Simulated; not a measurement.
# Phonon-limited resistivity of NbIn2 in the AlB2 type, part 2 of 4

Aim: how strongly do electrons couple to phonons in NbIn2 in the AlB2 type, and what resistivity does that give?

DFT PBEsol, scalar-relativistic, plane waves, PAW; PAW set soft_1.

So far. Step 2 (Relaxation): The largest force is now zero by symmetry and the largest stress component 0.029 GPa. Step 3 (Relaxing cell and atoms): The largest force is now zero by symmetry and the largest stress component 0.010 GPa. The relaxed cell has a = 4.890, c = 2.899 Å (conventional setting).

The structure was built from a prototype and need not be the compound's stable phase.

## 4. Relaxing tightly for phonons

No force is left; the cell is relaxed once more with another smearing and tight thresholds.

Input file input.yaml:

```yaml
crystal:
  lattice:
    - [4.8898148324, 0.0, 0.0]
    - [-2.4449074162, 4.2347038647, 0.0]
    - [0.0, 0.0, 2.8985970033]
  atoms:
    - { symbol: Nb, position: [0.0, 0.0, 0.0] }
    - { symbol: In, position: [0.3333333333, 0.6666666667, 0.5] }
    - { symbol: In, position: [0.6666666667, 0.3333333333, 0.5] }
kpoints:
  mp_grid: { grid: [6, 6, 10] }
hamiltonian:
  xc: pbesol
  pseudopotentials: { kind: paw, paw: { folder: soft_1 }, xc_functional: pbe }
scf:
  occupations: { method: methfessel_paxton, width: 0.2 }
output:
  forces: true
  stress: true
  eigenvalues: true
relax:
  adjacent_minimum: "off"
  f_tol: 0.001
  max_steps: 60
  cell: { stress_tol: 0.01 }
```

The run is started by

```console
> dft run input.yaml --threads 4 --pin off --max-ram 12288MiB --backend cpu --events-out ev --progress --plain --runs-dir out
```

Numbers of over 12 decimals in the logs are rounded to 6 here.

Log:

```text
[the first part of the log is left out]
  E_paw        = -11302.898451  (= ΣΔE_a)
  E_vpaw       = -674.168564  (= ΣTr[D̂ρ^β])
  E_aug_tail   = 0.000315  (compensation charges beyond the density's cutoff)
  E_ewald      = -3878.165899
  E_core_change = 0.660517  (= ΣΔE_core)
  E_smearing   = -0.002242  (= −TS)
  E_closure    = -0.000000  (closes the sum)
  Σ components = -15545.849347   (vs F -15545.849347, Δ=0.00e0)
[...]
--- Stress (GPa, compression-positive) ---
       -0.001754       0.000000      -0.000000
       -0.000000      -0.001754       0.000000
       -0.000000       0.000000      -0.006409
  P = ⅓ Tr σ = -0.0033 GPa (-0.033 kbar)
--- Band table (eV; the first three rows and the last of 42) ---
[...]
--- Relaxed structure (3 steps of the walk, 3 accepted, 1 SCFs on fresh bases) ---
[...]
cell:  # Å, volume = 60.0010 Å³
    - [4.888464, 0.0, 0.0]
    - [-2.444232, 4.233534, 0.0]
    - [0.0, 0.0, 2.899234]
  atoms:
    - { symbol: Nb, position: [0, 0, 0.0] }
    - { symbol: In, position: [0.333333, 0.666667, 0.5] }
    - { symbol: In, position: [0.666667, 0.333333, 0.5] }
```

The job ended after 3 s (4 threads of Arm Neoverse V2, shared host; peak memory 0.41 GiB; 11 s of CPU time).

Little changed from the start: no atom moved by 0.005 Å and no cell edge by 0.1 %.

Numbers from this step:

| Property | Result |
| --- | --- |
| pressure | -0.003306 GPa |
| volume per atom | 20.00 Å³/atom |

The largest force is now zero by symmetry and the largest stress component 0.0064 GPa, small enough for phonons.

## 5. Lattice stability: q 2×2×2, k 4×4×6

Couplings are defined for a stable lattice alone, so phonons come first.

Input file input.yaml:

```yaml
crystal:
  lattice:
    - [4.8884644561, 0.0, 0.0]
    - [-2.444232228, 4.2335344045, 0.0]
    - [0.0, 0.0, 2.8992335142]
  atoms:
    - { symbol: Nb, position: [0.0, 0.0, 0.0] }
    - { symbol: In, position: [0.3333333333, 0.6666666667, 0.5] }
    - { symbol: In, position: [0.6666666667, 0.3333333333, 0.5] }
kpoints:
  mp_grid: { grid: [4, 4, 6] }
hamiltonian:
  xc: pbesol
  pseudopotentials: { kind: paw, paw: { folder: soft_1 }, xc_functional: pbe }
scf:
  occupations: { method: methfessel_paxton, width: 0.2 }
output:
  eigenvalues: true
phonons:
  method: dfpt
  qmesh: [2, 2, 2]
  temperatures: { t_max: 1000, t_step: 50 }
  qpath:
    path:
      - [[0.0, 0.0, 0.0], [0.5, 0.0, 0.0], [0.33333333, 0.33333333, 0.0], [0.0, 0.0, 0.0], [0.0, 0.0, 0.5], [0.5, 0.0, 0.5], [0.33333333, 0.33333333, 0.5], [0.0, 0.0, 0.5]]
      - [[0.5, 0.0, 0.5], [0.5, 0.0, 0.0]]
      - [[0.33333333, 0.33333333, 0.5], [0.33333333, 0.33333333, 0.0]]
    npoints: 10
```

Log:

```text
[...]
Crystal: 3 atoms, lattice volume = 60.001 Å³
Basis set: ecut = 420 eV, 1143 PW (Γ), exchange–correlation on 72×72×40 points (8 copies of the dense FFT grid, shifted against one another)
Bands: 24, of which v1, the nominal top of the filled ones, is band 20 counted from 1 (19 counted from 0)
Symmetry: 24 space group operations
k-points: 16 of 96
[...]
SCF iter   1: F=—  HF=-15546.526867 eV  |F-HF|=—  |Δ(HF+E_count)|=         —  Δρ=4.88e-2  dr2=1.71e0  ethr=3.10e-3  ⟨swp⟩=5.2  Hψ=1702  notcnv=0
[...]
SCF iter   9: F=-15545.889518 eV  HF=-15545.889518 eV  |F-HF|=3.64e-12  |Δ(HF+E_count)|=  1.09e-11  S|Δr|=    0.00e0  Δρ=3.03e-8  dr2=3.28e-13  ethr=1.00e-12  ⟨swp⟩=5.5  Hψ=1625  notcnv=0
SCF 1 converged in 9 iterations: F = -15545.889518 eV  dr2 = 3.28e-13
[...]
phonons: the bands overlap, so this run is a metal and interpolates without the dipole-dipole term. If the crystal is really an insulator or semiconductor, its LO-TO splitting is missing
NSCF: frozen V_eff on 16 k-points
[...]
DFPT response loops at q = (0, 0, 0) (fractional): preconditioner auto → Kerker (q_TF=auto, 2.539 Å⁻¹) (partly filled bands, converged f_vac=0.000); β = 1.00, the filter's whole step (`scf.mixing.beta` (0.50) is not read by the response loops under this deck's `scf.mixing.preconditioner`; to damp them name `kerker` or `kerker_dos`, under which they read `scf.mixing.beta`, and type it under 1.00, their step now; both keys bind the ground state too); Broyden in place of MSR1
[...]
SCF converged after 9 iterations
Stability not checked: this state was not tested for a lower state beside it, because cold or Methfessel-Paxton smearing, or corrected tetrahedra, fill the levels in a way that the test cannot read (fill_not_monotonic; see scf.lower_state_search)
Free energy (F): -15545.889518 eV
[...]
Internal energy: -15545.891558 eV  (E = F + TS)
E sigma→0 (E₀):  -15545.890028 eV
Entropy (-TS):   0.002040 eV (0.680 meV/atom)
Fermi energy:    14.745998 eV
[...]
--- Band table (eV; the first three rows and the last of 16) ---
  k-point 0: bands = [... 16 lower, 11.4970, 12.7587, 12.7951, 16.0803, 16.0803, 17.2570, 17.2570, 19.0828]
  k-point 1: bands = [... 16 lower, 12.0573, 13.1728, 13.6621, 14.8975, 14.8975, 18.4456, 18.4456, 18.8415]
  k-point 2: bands = [... 16 lower, 13.5577, 13.5577, 13.6048, 13.6048, 14.5093, 17.8633, 17.9673, 17.9673]
  k-point 15: bands = [... 16 lower, 11.6680, 12.6918, 13.3206, 15.6336, 15.8882, 16.1495, 17.1364, 17.2497]
--- Phonons (Γ-DFPT): 4 representative perturbations + reference (Σ response iterations 12) ---
  ASR residual: 2.432e-5 → 0.000e0 eV/Å²; symmetrization residual: 9.820e-6 eV/Å²
  ASR residual per site (eV/Å²): 2.43e-5 1.39e-5 1.39e-5
  Γ frequencies (cm⁻¹): 0.00 0.00 0.00 37.65 105.51 120.56 120.56 169.28 169.28
--- Phonons (arbitrary-q DFPT): 4 irreducible q on the 2×2×2 mesh ---
  q = [0.0000, 0.0000, 0.0000] (star 1, of the zone-centre solve; hermiticity 2.83e-6, symmetrization 2.14e-10): -0.00 -0.00 0.00 37.65 105.51 120.56 120.56 169.28 169.28
  q = [0.0000, 0.0000, -0.5000] (star 1, 4 solved perturbations in 88 linear systems a pass and spin channel, the states on 28 of 96 k-point pairs; hermiticity 4.30e-8, symmetrization 4.02e-8): -55.05 71.55 71.55 153.39 161.61 161.61 181.32 181.32 183.39
  q = [0.0000, -0.5000, 0.0000] (star 3, 6 solved perturbations on 28 of 96 k-point pairs; hermiticity 5.63e-6, symmetrization 2.40e-10): 36.14 42.61 54.40 55.73 97.74 106.88 138.17 161.59 185.10
[...]
sum rule: each row above includes the acoustic sum rule's correction from the zone centre's row sums; it moved no ω² by more than (0.27 cm⁻¹)²
  mesh force constants: q→R imaginary residual 1.80e-17; ASR residual 2.432e-5 → 0.000e0 eV/Å²; symmetrization residual 8.882e-15 eV/Å²
  interpolated dispersion: 93 rows × 9 modes
  density of states and harmonic sums: on the 16×16×22 q-mesh, interpolated from the force constants of a 2×2×2 supercell (no non-analytic term)
  largest difference from the sums on the solved wave vectors: F 6.29e-2 eV, S 1.00e-4 and C_V 3.73e-5 eV/K
  zero-point energy: 0.067685 eV/cell   skipped modes (ω ≤ 0): 40, of them read as no rigid motion or as one in doubt: 37 (6.658e-2 modes/cell left out, lowest -55.05 cm⁻¹)   left out of the sums: 7.46e-3 of the cell's modes: C_V's classical limit lies that fraction below 3 k_B per atom; for a crystal, a wire or a layer, F and S can be off by more, and a phonons.interpolated_qmesh denser along its periods is the remedy for the sampling
```

Run time: 20 s. Hardware: 4 threads; peak memory 0.53 GiB; 76 s of CPU time.

Reading the cycles: dr2 is the Hartree energy of the density residual (eV), the measure of convergence; HF is the Harris–Foulkes estimate of the energy, which meets the free energy F at convergence.

Numbers from this step:

```
share of imaginary modes in the plain interpolation between solved wavevectors : 0.0073
highest frequency, solved or plainly interpolated                              : 207.3 cm⁻¹
```

Solved on the 2×2×2 mesh alone; all other wavevectors are interpolated. Phonon branches along the path, in cm⁻¹:

| point | branch 1 | branch 2 | branch 3 | branch 4 | branch 5 | branch 6 | branch 7 | branch 8 | branch 9 |
| --- | --- | --- | --- | --- | --- | --- | --- | --- | --- |
| Γ | 0 | 0 | 0 | 38 | 106 | 121 | 121 | 169 | 169 |
| halfway | -19 | 38 | 42 | 80 | 98 | 106 | 117 | 170 | 178 |
| M | 36 | 43 | 54 | 56 | 98 | 107 | 138 | 162 | 185 |
| halfway | 44 | 45 | 53 | 58 | 101 | 107 | 138 | 159 | 184 |
| K | 36 | 50 | 50 | 86 | 86 | 108 | 149 | 149 | 183 |
| halfway | -19 | 42 | 43 | 92 | 94 | 106 | 114 | 168 | 180 |
| Γ | 0 | 0 | 0 | 38 | 106 | 121 | 121 | 169 | 169 |
| halfway | 41 | 59 | 59 | 112 | 138 | 151 | 151 | 166 | 166 |
| A | -55 | 72 | 72 | 153 | 162 | 162 | 181 | 181 | 183 |
| halfway | 60 | 62 | 100 | 156 | 160 | 164 | 168 | 179 | 200 |
| L | 46 | 104 | 115 | 149 | 162 | 165 | 173 | 176 | 207 |
| halfway | 43 | 112 | 120 | 150 | 150 | 158 | 180 | 186 | 204 |
| H | 40 | 128 | 129 | 129 | 152 | 152 | 184 | 197 | 197 |
| halfway | 56 | 73 | 108 | 156 | 157 | 160 | 171 | 181 | 201 |
| A | -55 | 72 | 72 | 153 | 162 | 162 | 181 | 181 | 183 |
| jump to L | 46 | 104 | 115 | 149 | 162 | 165 | 173 | 176 | 207 |
| halfway | 51 | 101 | 110 | 114 | 120 | 122 | 161 | 175 | 184 |
| M | 36 | 43 | 54 | 56 | 98 | 107 | 138 | 162 | 185 |
| jump to H | 40 | 128 | 129 | 129 | 152 | 152 | 184 | 197 | 197 |
| halfway | 38 | 108 | 108 | 119 | 128 | 128 | 166 | 166 | 183 |
| K | 36 | 50 | 50 | 86 | 86 | 108 | 149 | 149 | 183 |

The phonon branches as a text plot (rows in cm⁻¹):

```
    202 |                          ***********   *
    191 |                        **     ****  **  **     **
    180 |  ************        **********************************
    169 |*****      ***********   *****      **  *   *      *
    158 |     *** **         ****************************    **
    147 |        **         *  *     ********    **      **    **
    136 |     ***  *       ** *          **       **   **  *
    125 |*   *          **** *          ****       **    *****
    114 |****       ****    *        **** * *    ******     ****
    103 |******************        ** **   *     ********   *  **
     93 |   ***  **  *     *         *       **      *  *    *  *
     82 |        ** *             *         *         *       *
     71 |  * *     *          ***** *          **
     60 |     * *     *   * **     **        **        **      *
     49 | * ** ******    * *         ***   **    *******        *
     38 |********** ***** * *           ***             *********
     27 | *        *  *  **                   *
     16 |*   *         * *   *
      5 |*              *
     -6 |*          *             *
    -17 | ***        ***
    -28 |                     *
    -39 |
    -50 |                      ***             **
         Γ    M  K      Γ       A     L  H     A|L     M|H      K
```

Lowest modes at the softest wavevector of the mesh. Modes at q = (0.000, 0.000, 0.500), with each element's share of the kinetic energy (negative means imaginary):

| mode | frequency (cm⁻¹) | Nb % | In % |
| --- | --- | --- | --- |
| 1 | -55.0 | 100 | 0 |
| 2 | 71.6 | 0 | 100 |
| 3 | 71.6 | 0 | 100 |
| 4 | 153.4 | 0 | 100 |
| 5 | 161.6 | 0 | 100 |
| 6 | 161.6 | 0 | 100 |

Displacements in mode 1 (-55.0 cm⁻¹), the largest set to 1, in the home cell:
```
Nb1 0.00 0.00 1.00
In2 0.00 0.00 0.00
In3 0.00 0.00 0.00
```

Displacements in mode 3 (71.6 cm⁻¹), the largest set to 1, in the home cell (x, y, z of the real part, then of the imaginary part):
```
Nb1  0.00  0.00  0.00  0.00  0.00  0.00
In2  0.27  0.99  0.00 -0.46  0.13  0.00
In3  0.27  0.99  0.00 -0.46  0.13  0.00
```

Among the solved wavevectors the lowest mode, translations apart, is -55 cm⁻¹, imaginary.

## 6. Lattice stability: q 3×3×2, k 6×6×8

An imaginary mode on so few k-points may come from the sampling, so the phonons are repeated with another q and k mesh.

Changes to input.yaml since step 5:

```diff
@@ -10,3 +10,3 @@
 kpoints:
-  mp_grid: { grid: [4, 4, 6] }
+  mp_grid: { grid: [6, 6, 8] }
 hamiltonian:
@@ -20,3 +20,3 @@
   method: dfpt
-  qmesh: [2, 2, 2]
+  qmesh: [3, 3, 2]
   temperatures: { t_max: 1000, t_step: 50 }
```

Log:

```text
[...]
Crystal: 3 atoms, lattice volume = 60.001 Å³
Basis set: ecut = 420 eV, 1143 PW (Γ), exchange–correlation on 72×72×40 points (8 copies of the dense FFT grid, shifted against one another)
Bands: 24, of which v1, the nominal top of the filled ones, is band 20 counted from 1 (19 counted from 0)
Symmetry: 24 space group operations
k-points: 35 of 288
[...]
SCF iter   1: F=—  HF=-15546.472947 eV  |F-HF|=—  |Δ(HF+E_count)|=         —  Δρ=4.84e-2  dr2=1.70e0  ethr=3.10e-3  ⟨swp⟩=5.4  Hψ=3758  notcnv=0
[...]
SCF iter   9: F=-15545.836573 eV  HF=-15545.836573 eV  |F-HF|=0.00e0  |Δ(HF+E_count)|=  2.18e-11  S|Δr|=    0.00e0  Δρ=1.42e-7  dr2=8.08e-12  ethr=1.00e-12  ⟨swp⟩=4.0  Hψ=4013  notcnv=0
SCF 1 converged in 9 iterations: F = -15545.836573 eV  dr2 = 8.08e-12
[...]
SCF converged after 9 iterations
[...]
Free energy (F): -15545.836573 eV
[...]
Internal energy: -15545.838758 eV  (E = F + TS)
E sigma→0 (E₀):  -15545.837119 eV
Entropy (-TS):   0.002185 eV (0.728 meV/atom)
Fermi energy:    14.895846 eV
[...]
--- Band table (eV; the first three rows and the last of 35) ---
  k-point 0: bands = [... 16 lower, 11.5019, 12.7594, 12.7601, 16.0864, 16.0864, 17.2450, 17.2450, 19.0897]
  k-point 1: bands = [... 16 lower, 11.8213, 12.9896, 13.2819, 15.2749, 15.2749, 18.0433, 18.0433, 19.0033]
  k-point 2: bands = [... 16 lower, 12.7197, 13.7141, 14.0954, 14.1771, 14.1771, 17.4830, 18.5868, 18.5868]
  k-point 34: bands = [... 16 lower, 12.2671, 12.2671, 13.7129, 15.4450, 16.2731, 16.2731, 16.4124, 16.4124]
[...]
ASR residual: 1.202e-4 → 0.000e0 eV/Å²; symmetrization residual: 1.842e-5 eV/Å²
  ASR residual per site (eV/Å²): 1.20e-4 3.05e-5 3.05e-5
  Γ frequencies (cm⁻¹): 0.00 0.00 0.00 41.99 106.98 108.85 108.85 174.22 174.22
--- Phonons (arbitrary-q DFPT): 6 irreducible q on the 3×3×2 mesh ---
[...]
interpolated dispersion: 93 rows × 9 modes
[...]
zero-point energy: 0.064900 eV/cell   skipped modes (ω ≤ 0): 3   left out of the sums: 6.73e-5 of the cell's modes: C_V's classical limit lies that fraction below 3 k_B per atom; for a crystal, a wire or a layer, F and S can be off by more, and a phonons.interpolated_qmesh denser along its periods is the remedy for the sampling
```

Elapsed: 78 s, on 4 threads; peak memory 0.77 GiB.

This step gave:

| Quantity | Value |
| --- | --- |
| zero point energy | 0.06490 eV/cell |
| share of imaginary modes in the plain interpolation between solved wavevectors | 0 |
| highest frequency, solved or plainly interpolated | 195.6 cm⁻¹ |
| Debye temperature (second moment) | 232 K |

Solved on the 3×3×2 mesh alone; all other wavevectors are interpolated. The phonon branches at the labelled points (cm⁻¹):

| point | branch 1 | branch 2 | branch 3 | branch 4 | branch 5 | branch 6 | branch 7 | branch 8 | branch 9 |
| --- | --- | --- | --- | --- | --- | --- | --- | --- | --- |
| Γ | 0 | 0 | 0 | 42 | 107 | 109 | 109 | 174 | 174 |
| halfway | 28 | 41 | 45 | 78 | 90 | 109 | 109 | 170 | 180 |
| M | 44 | 56 | 57 | 69 | 103 | 111 | 132 | 162 | 186 |
| halfway | 38 | 46 | 55 | 90 | 110 | 116 | 136 | 159 | 183 |
| K | 19 | 51 | 51 | 110 | 115 | 115 | 150 | 150 | 179 |
| halfway | 34 | 45 | 46 | 88 | 90 | 110 | 111 | 169 | 180 |
| Γ | 0 | 0 | 0 | 42 | 107 | 109 | 109 | 174 | 174 |
| halfway | 50 | 50 | 78 | 112 | 114 | 114 | 138 | 170 | 170 |
| A | 69 | 69 | 80 | 121 | 121 | 153 | 165 | 165 | 180 |
| halfway | 57 | 76 | 95 | 122 | 126 | 160 | 163 | 170 | 184 |
| L | 44 | 76 | 105 | 122 | 130 | 166 | 168 | 174 | 196 |
| halfway | 41 | 95 | 112 | 123 | 128 | 151 | 170 | 184 | 192 |
| H | 38 | 119 | 119 | 127 | 128 | 128 | 181 | 181 | 188 |
| halfway | 54 | 82 | 94 | 127 | 127 | 158 | 162 | 174 | 185 |
| A | 69 | 69 | 80 | 121 | 121 | 153 | 165 | 165 | 180 |
| jump to L | 44 | 76 | 105 | 122 | 130 | 166 | 168 | 174 | 196 |
| halfway | 51 | 72 | 103 | 106 | 116 | 125 | 163 | 164 | 180 |
| M | 44 | 56 | 57 | 69 | 103 | 111 | 132 | 162 | 186 |
| jump to H | 38 | 119 | 119 | 127 | 128 | 128 | 181 | 181 | 188 |
| halfway | 30 | 100 | 100 | 120 | 132 | 132 | 153 | 153 | 183 |
| K | 19 | 51 | 51 | 110 | 115 | 115 | 150 | 150 | 179 |

The phonon branches as a text plot (rows in cm⁻¹):

```
    192 |                            ***** *     *       *
    183 |   **********          *****  ********** * *************
    175 |***          *****    *     ** *** *    ***      *
    167 |   **      **     *************   **********      *
    159 |     *** **          *   ***  *     **     *****
    151 |        *           *  **         **  ** *  *      *****
    143 |         *            *        *             *
    134 |     ***  *        * *       *  ****      *   ** ***
    126 |    *             * *    **** ********  *  *    *** *
    118 |       ****        ****** *  * ***  * ********  ** *****
    110 |********************     *    *  *   *    *   **  *  ***
    102 | *  **    ** **          *   * *  * *   ********   *
     94 |  **   *          *       * *     **        *       *
     86 |   *       **           *  *  *       *      *
     77 |    *              *****  * **      *  ***   *       *
     69 |     **           *   ****           ***  ******      *
     61 |  *              *   *   **         **        *
     53 |    ******** *     **      *              ******       *
     45 |********  *********         ***   **    **     *
     37 |  **       ** *                ***              ***
     29 | *     *  *  *                                     **
     20 |  *     **   ** **                                   ***
     12 |**            * *
      4 |*              *
         Γ    M  K      Γ       A     L  H     A|L     M|H      K
```

Lowest modes at the softest wavevector of the mesh. The modes at q = (0.333, 0.333, 0.000) (shares of kinetic energy by element, %):

| mode | frequency (cm⁻¹) | Nb % | In % |
| --- | --- | --- | --- |
| 1 | 18.6 | 0 | 100 |
| 2 | 51.1 | 0 | 100 |
| 3 | 51.1 | 0 | 100 |
| 4 | 109.9 | 100 | 0 |
| 5 | 114.7 | 69 | 31 |
| 6 | 114.7 | 69 | 31 |

Displacements in mode 1 (18.6 cm⁻¹), the largest set to 1, in the home cell (x, y, z of the real part, then of the imaginary part):
```
Nb1  0.00  0.00  0.00  0.00  0.00  0.00
In2 -0.69  0.73  0.00  0.73  0.69  0.00
In3 -0.97  0.23  0.00 -0.23 -0.97  0.00
```

Displacements in mode 5 (114.7 cm⁻¹), the largest set to 1, in the home cell (x, y, z of the real part, then of the imaginary part):
```
Nb1 -0.20  1.00  0.00  0.02  0.00  0.00
In2  0.06  0.31  0.00 -0.31  0.06  0.00
In3  0.22 -0.20  0.00 -0.20 -0.22  0.00
```

Among the solved wavevectors the lowest mode, translations apart, is 18.6 cm⁻¹, so these are real on this k mesh.

[end of part 2 of 4]

[Logs are printed without paths, hosts, clocks, repeated set-up lines and the standing remarks that a program may print on its own settings, such as how far it seeks lower states.]

[Hosts, paths, dates, database ids (printed as entryN), source tags and the programs' standing remarks are cut or masked in the printed files.]
